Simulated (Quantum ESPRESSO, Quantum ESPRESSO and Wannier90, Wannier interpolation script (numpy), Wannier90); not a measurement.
# W: Hall response along the path from bcc to fcc

Aim: follow the Hall response of W as the cell is stretched from bcc to fcc at fixed volume.

Main program and level: Quantum ESPRESSO and Wannier90; PBE, plane waves, spinors with spin–orbit coupling; Wannier interpolation.

Report form: the programs' logs are mostly left out.

## Step 1: The starting structure

It takes space group Im-3m (No. 229, cubic). Conventional cell: a = 3.165 Å, b = 3.165 Å, c = 3.165 Å, α = 90.00°, β = 90.00°, γ = 90.00°. W has 8 W at 2.74 Å nearest. body-centred tetragonal cell at the summed volumes of the elements.

Structure file:

```cif
data_structure
_symmetry_space_group_name_H-M 'P 1'
_symmetry_Int_Tables_number 1
_cell_length_a 2.7408
_cell_length_b 2.7408
_cell_length_c 2.7408
_cell_angle_alpha 109.471
_cell_angle_beta 109.471
_cell_angle_gamma 109.471
_cell_volume 15.85
loop_
_atom_site_label
_atom_site_type_symbol
_atom_site_fract_x
_atom_site_fract_y
_atom_site_fract_z
_atom_site_occupancy
W1 W 0.00000 0.00000 0.00000 1
```

Body-centred tetragonal cell at the summed volumes of the elements.

 

## Step 2: SCF on spinors, Quantum ESPRESSO

Without spin–orbit coupling the spin Hall conductivity of a non-magnetic crystal vanishes, so the run uses two-component states. It also sets the energy scale for the windows of the Wannier step.

Input file scf.in:

```
&control
  calculation = 'scf', prefix = 'w', outdir = './tmp', pseudo_dir = './pseudo'
/
&system
  ibrav = 0, nat = 1, ntyp = 1
  ecutwfc = 63
  occupations = 'smearing', smearing = 'fd', degauss = 0.003675
  nbnd = 29
  noncolin = .true., lspinorb = .true.
/
&electrons
  conv_thr = 1e-09, mixing_beta = 0.4, mixing_mode = 'plain', electron_maxstep = 100
/
CELL_PARAMETERS angstrom
 -1.58242484 1.58242484 1.58242484
 1.58242484 -1.58242484 1.58242484
 1.58242484 1.58242484 -1.58242484
ATOMIC_SPECIES
 W 1.0 W.upf
ATOMIC_POSITIONS crystal
 W 0.00000000 0.00000000 0.00000000
K_POINTS automatic
 9 9 9 0 0 0
```

Run with:

```
> OMP_NUM_THREADS=1 mpirun -n 8 pw.x -nk 8 -in scf.in > scf.out
```

Wall time 6.4 s (8 MPI ranks of Arm Neoverse V1, shared host).

Numbers from this step:

```
Fermi energy : 22.66 eV
```

The run, held to time reversal, converged; its Fermi energy lies at 22.66 eV on this program's zero.

## Step 3: States on the Wannier mesh

This interface needs every point of a uniform mesh, without symmetry, and many empty states for the outer window.

Input file nscf.in:

```
&control
  calculation = 'nscf', prefix = 'w', outdir = './tmp', pseudo_dir = './pseudo', verbosity = 'low'
/
&system
  ibrav = 0, nat = 1, ntyp = 1
  ecutwfc = 63
  occupations = 'smearing', smearing = 'fd', degauss = 0.003675
  nbnd = 46
  noncolin = .true., lspinorb = .true.
  nosym = .true., noinv = .true.
/
&electrons
  conv_thr = 1e-09, mixing_beta = 0.4, mixing_mode = 'plain', electron_maxstep = 100, diago_full_acc = .true.
/
CELL_PARAMETERS angstrom
 -1.58242484 1.58242484 1.58242484
 1.58242484 -1.58242484 1.58242484
 1.58242484 1.58242484 -1.58242484
ATOMIC_SPECIES
 W 1.0 W.upf
ATOMIC_POSITIONS crystal
 W 0.00000000 0.00000000 0.00000000
K_POINTS crystal
216
 0.0000000000 0.0000000000 0.0000000000 0.00462963
 0.0000000000 0.0000000000 0.1666666667 0.00462963
 0.0000000000 0.0000000000 0.3333333333 0.00462963
 ... (the rest of the uniform mesh)
```

Run with:

```
> OMP_NUM_THREADS=1 mpirun -n 8 pw.x -nk 8 -in nscf.in > nscf.out
```

The job ended after 49 s (8 MPI ranks).

## Step 4: The interface to Wannier90

Overlaps between neighbouring points give spreads and the position operator; the spin matrices serve the spin current.

Input file pw2wan.in:

```
&inputpp
  outdir = './tmp', prefix = 'w', seedname = 'w'
  write_mmn = .true., write_amn = .true., write_spn = .true., spn_formatted = .true.
/
```

Run with:

```
> OMP_NUM_THREADS=1 mpirun -n 8 pw2wannier90.x -in pw2wan.in > pw2wannier90.out
```

Run time: 16 s. Hardware: 8 MPI ranks; 2.1 min of CPU time.

## Step 5: Wannier90

The subspace is chosen for smoothness across the zone with the frozen states kept; with no localisation steps the functions are the projections of the trial orbitals on that subspace.

Input file w.win:

```
num_wann = 18
num_bands = 38
exclude_bands = 1-8
dis_win_max = 64.79
dis_froz_max = 25.66
dis_num_iter = 100
dis_conv_tol = 1e-7
dis_mix_ratio = 0.8
num_iter = 0
conv_tol = 1e-6
conv_window = 4
num_print_cycles = 50
guiding_centres = true
spinors = true
spn_formatted = true
write_u_matrices = true
begin projections
f=0.000000,0.000000,0.000000:s;p;d
end projections
begin unit_cell_cart
ang
 -1.58242484 1.58242484 1.58242484
 1.58242484 -1.58242484 1.58242484
 1.58242484 1.58242484 -1.58242484
end unit_cell_cart
begin atoms_frac
W 0.00000000 0.00000000 0.00000000
end atoms_frac
mp_grid = 6 6 6
begin kpoints
 0.0000000000 0.0000000000 0.0000000000
 0.0000000000 0.0000000000 0.1666666667
 0.0000000000 0.0000000000 0.3333333333
 ... (the rest of the uniform mesh)
end kpoints
```

Run with:

```
> OMP_NUM_THREADS=1 mpirun -n 8 wannier90.x w > wannier90.out
```

This step gave:

```yaml
gauge_invariant_spread: 16.70 Å²
diagonal_spread: 0.003060 Å²
off_diagonal_spread: 11.84 Å²
total_spread: 28.53 Å²
```

Interpolated by postw90 (geninterp) along a path through the zone, the model misses the run's bands near the Fermi energy by 16 meV r.m.s. (61 meV at most).

## Step 6: Berry-phase sums

Now the model is summed over the zone. Several meshes show the convergence; the finer ones use the symmetry of the state to skip equivalent points.

A script takes Wannier90's subspace and gauge as they are, with no iterations of its own, and reads the exact spin matrices. Pairs of states closer than 0.02 eV are damped in the spin and orbital sums (the key broadening serves the optics alone). Meshes are rounded to multiples of the Wannier mesh, and the results are averaged over the point group, which imposes its zeros and equalities. The key l_leaves_out drops the listed p shells from the orbital operator. 

Input file berry.in:

```
seed = w
model = wannier90
reduce_mesh = true
fermi_energy = 22.65896
temperature = 300
threads = 8
electrons = 6
meshes = 42 42 42  96 96 96  138 138 138
outer_window = 12.73 64.79
frozen_window = 12.73 25.66
l_leaves_out = 2  # p shells of the metals
broadening = 0.1
```

Run with:

```
> python berry.py berry.in
```

Elapsed: 18 s, on 8 threads; peak memory 0.33 GiB; 2 min of CPU time.

Counting electrons on the dense mesh moves the Fermi energy by -75 meV from the typed one; the mesh and smearing of the self-consistent run and the miss of the model all enter. All sums of the script use the moved value.

The model follows the run's bands within 1.5 eV of the Fermi energy to 16 meV r.m.s. and 61 meV at worst, inside the 50 and 400 meV that were set as limits.

On the meshes from coarse to fine the spin Hall component z:xy at 300 K reads -810, -811 and -811 (hbar/e) S/cm. The last step changes it by under 1 %, so at the Fermi energy the sum has settled for this model.

T = 300 K, mesh [138, 138, 138]. Spin Hall conductivity, z:xy = x:yz = y:zx against shift of the Fermi energy, zero at the neutral filling:

shift of the Fermi energy (eV), spin Hall conductivity, z:xy = x:yz = y:zx ((hbar/e) S/cm) and a bar from the least value:
```
    -1.50       -568 ####################
    -1.40       -724 ##############
    -1.35       -776 ############
    -1.25       -869 #########
    -1.20       -909 #######
    -1.10       -978 #####
    -1.00      -1040 ##
    -0.95      -1067 #
    -0.85      -1099 
    -0.75      -1087 
    -0.70      -1070 #
    -0.60      -1033 ##
    -0.55      -1016 ###
    -0.45       -982 ####
    -0.35       -944 ######
    -0.30       -925 ######
    -0.20       -887 ########
    -0.10       -849 #########
    -0.05       -830 ##########
     0.00       -811 ###########
     0.05       -793 ###########
     0.10       -776 ############
     0.20       -736 ##############
     0.30       -681 ################
     0.35       -650 #################
     0.45       -591 ###################
     0.55       -541 #####################
     0.60       -518 ######################
     0.70       -478 #######################
     0.75       -460 ########################
     0.85       -430 #########################
     0.95       -402 ##########################
     1.00       -390 ##########################
     1.10       -368 ###########################
     1.20       -350 ############################
     1.25       -341 ############################
     1.35       -325 #############################
     1.40       -316 #############################
     1.50       -296 ##############################
```

## Step 7: The state with spin–orbit coupling, Quantum ESPRESSO

The next member (c/a = 1.059) is run with the same steps, on meshes that follow the cell.

The cell differs from the one that the last finished run ended in (α 109.5 → 111.1°, β 109.5 → 111.1°, γ 109.5 → 106.3°; other edges change by under 0.2 %).

Edit scf.in of step 2 so:

```diff
@@ -14,5 +14,5 @@
 CELL_PARAMETERS angstrom
- -1.58242484 1.58242484 1.58242484
- 1.58242484 -1.58242484 1.58242484
- 1.58242484 1.58242484 -1.58242484
+ -1.55238966 1.55238966 1.64424978
+ 1.55238966 -1.55238966 1.64424978
+ 1.55238966 1.55238966 -1.64424978
 ATOMIC_SPECIES
```

Run with:

```
> OMP_NUM_THREADS=1 mpirun -n 8 pw.x -nk 8 -in scf.in > scf.out
```

Wall time 11 s (8 MPI ranks).

This step gave:

```
Fermi energy : 22.60 eV
```

The run, held to time reversal, converged; its Fermi energy lies at 22.60 eV on this program's zero.

## Step 8: Wannier90

Wannier90 is run for this member, with no localisation steps.

Edit w.win of step 5 so:

```diff
@@ -3,4 +3,4 @@
 exclude_bands = 1-8
-dis_win_max = 64.79
-dis_froz_max = 25.66
+dis_win_max = 64.46
+dis_froz_max = 25.6
 dis_num_iter = 100
@@ -21,5 +21,5 @@
 ang
- -1.58242484 1.58242484 1.58242484
- 1.58242484 -1.58242484 1.58242484
- 1.58242484 1.58242484 -1.58242484
+ -1.55238966 1.55238966 1.64424978
+ 1.55238966 -1.55238966 1.64424978
+ 1.55238966 1.55238966 -1.64424978
 end unit_cell_cart
```

Run with:

```
> OMP_NUM_THREADS=1 mpirun -n 8 wannier90.x w > wannier90.out
```

Wannier90's subspace iteration was stopped at its cap, which is common practice; the check of the interpolation is the first test of the model.

Read from the output:

```
gauge-invariant spread : 16.72 Å²
diagonal spread        : 0.002536 Å²
off-diagonal spread    : 11.80 Å²
total spread           : 28.52 Å²
```

Interpolated by postw90 (geninterp) along a path through the zone, the model misses the run's bands near the Fermi energy by 16 meV r.m.s. (55 meV at most).

## Step 9: Interpolation on dense meshes

The same sums are made on Wannier90's model.

Input file berry.in:

```
seed = w
model = wannier90
reduce_mesh = true
fermi_energy = 22.59811
temperature = 300
threads = 8
electrons = 6
meshes = 42 42 42  96 96 96  138 138 138
outer_window = 12.73 64.46
frozen_window = 12.73 25.6
l_leaves_out = 2  # p shells of the metals
broadening = 0.1
```

Run with:

```
> python berry.py berry.in
```

Run time: 31 s. Hardware: 8 threads; peak memory 0.33 GiB; 3.8 min of CPU time.

The model follows the run's bands within 1.5 eV of the Fermi energy to 16 meV r.m.s. and 55 meV at worst, inside the 50 and 400 meV that were set as limits.

On the meshes from coarse to fine the spin Hall component z:xy at 300 K reads -837, -835 and -836 (hbar/e) S/cm. The last step changes it by under 1 %, so at the Fermi energy the sum has settled for this model.

## Step 10: The other members

The remaining members follow the same steps, on meshes that follow the cell. Their meshes and the values on the three meshes of the zone sum are listed; a run whose values don't stand shows the reason.

| run | SCF mesh | Wannier mesh | finest sum | spin Hall value on the three meshes |
| --- | --- | --- | --- | --- |
| c/a = 1.118 | 10×10×10 | 6×6×6 | 138×138×138 | -864, -864, -864 |
| c/a = 1.178 | 10×10×10 | 6×6×6 | 144×144×144 | -851, -851, -851 |
| c/a = 1.237 | 10×10×10 | 7×7×7 | 140×140×140 | -823, -826, -824 |
| c/a = 1.296 | 10×10×10 | 7×7×7 | 140×140×140 | -862, -862, -862 |
| c/a = 1.355 | 10×10×10 | 7×7×7 | 140×140×140 | -1035, -1035, -1035 |
| c/a = 1.414 | 9×9×9 | 6×6×6 | 138×138×138 | -1242, -1242, -1242 |

## Step 11: The runs together

| run | spin Hall conductivity ((hbar/e) S/cm) | miss along the path near the Fermi energy, r.m.s. (eV) |
| --- | --- | --- |
| c/a = 1.000 | -811 | 0.0158 |
| c/a = 1.059 | -836 | 0.016 |
| c/a = 1.118 | -864 | 0.0186 |
| c/a = 1.178 | -851 | 0.0195 |
| c/a = 1.237 | -824 | 0.0164 |
| c/a = 1.296 | -862 | 0.01 |
| c/a = 1.355 | -1035 | 0.025 |
| c/a = 1.414 | -1242 | 0.0228 |

The runs together, line z:xy. Spin Hall conductivity, z:xy against shift of the Fermi energy, zero at the neutral filling; values in (hbar/e) S/cm:

| shift of the Fermi energy (eV) | c/a = 1.000 | c/a = 1.059 | c/a = 1.118 | c/a = 1.178 | c/a = 1.237 | c/a = 1.296 |
| --- | --- | --- | --- | --- | --- | --- |
| -1.50 | -568 | -578 | -755 | -852 | -973 | -586 |
| -1.40 | -724 | -631 | -678 | -830 | -915 | -789 |
| -1.25 | -869 | -675 | -649 | -706 | -913 | -1073 |
| -1.15 | -945 | -765 | -705 | -722 | -838 | -1095 |
| -1.00 | -1040 | -893 | -853 | -876 | -888 | -1041 |
| -0.90 | -1088 | -956 | -948 | -993 | -1036 | -992 |
| -0.80 | -1098 | -1012 | -1023 | -1103 | -1170 | -1088 |
| -0.65 | -1052 | -1016 | -1086 | -1201 | -1300 | -1272 |
| -0.55 | -1016 | -994 | -1088 | -1218 | -1328 | -1345 |
| -0.40 | -963 | -951 | -1050 | -1194 | -1273 | -1348 |
| -0.30 | -925 | -920 | -1003 | -1129 | -1173 | -1251 |
| -0.20 | -887 | -893 | -960 | -1024 | -1047 | -1083 |
| -0.05 | -830 | -850 | -888 | -880 | -873 | -900 |
| 0.00 | -811 | -836 | -864 | -851 | -824 | -862 |
| 0.05 | -793 | -818 | -839 | -825 | -787 | -830 |
| 0.20 | -736 | -743 | -757 | -741 | -736 | -740 |
| 0.30 | -681 | -677 | -691 | -689 | -722 | -699 |
| 0.40 | -619 | -612 | -632 | -646 | -716 | -708 |
| 0.55 | -541 | -531 | -559 | -594 | -673 | -732 |
| 0.65 | -498 | -488 | -517 | -554 | -637 | -721 |
| 0.80 | -444 | -435 | -461 | -459 | -575 | -704 |
| 0.90 | -414 | -406 | -419 | -368 | -483 | -687 |
| 1.00 | -390 | -379 | -361 | -276 | -402 | -614 |
| 1.15 | -359 | -337 | -243 | -186 | -320 | -465 |
| 1.25 | -341 | -298 | -168 | -161 | -245 | -404 |
| 1.40 | -316 | -221 | -77.3 | -135 | -163 | -324 |
| 1.50 | -296 | -164 | -32.4 | -104 | -124 | -287 |

## Step 12: Results

- spin Hall conductivity z:xy, c/a = 1.000: -811 (hbar/e) S/cm
- spin Hall conductivity z:xy, c/a = 1.059: -836 (hbar/e) S/cm
- spin Hall conductivity z:xy, c/a = 1.118: -864 (hbar/e) S/cm
- spin Hall conductivity z:xy, c/a = 1.178: -851 (hbar/e) S/cm
- spin Hall conductivity z:xy, c/a = 1.237: -824 (hbar/e) S/cm
- spin Hall conductivity z:xy, c/a = 1.296: -862 (hbar/e) S/cm
- spin Hall conductivity z:xy, c/a = 1.355: -1035 (hbar/e) S/cm
- spin Hall conductivity z:xy, c/a = 1.414: -1242 (hbar/e) S/cm

Along the series the spin Hall conductivity reads -811, -836, -864, -851, -824, -862, -1035 and -1242 (hbar/e) S/cm ; its largest size is found for c/a = 1.414. The cells are built from the volumes of the elements and weren't relaxed. Only the intrinsic part is computed; wherever there are carriers, scattering adds side-jump and skew parts of either sign. The atoms were not relaxed.

[Logs and program files are shortened in this print: banners, set-up blocks, solver, clock and traceback lines can be left out without a mark of their own.]

[Logs are printed without paths, hosts, clocks, repeated set-up lines and the standing remarks that a program may print on its own settings, such as how far it seeks lower states.]

[Hosts, paths, dates, database ids (printed as entryN), source tags and the programs' standing remarks are cut or masked in the printed files.]

[Where a cell is said to come from a database of computed structures, the database is the Materials Project.]

[Lattice constants of own cells that a recipe calls measured were typed without a cited source.]

[This study's Quantum ESPRESSO runs used version 7.5.]
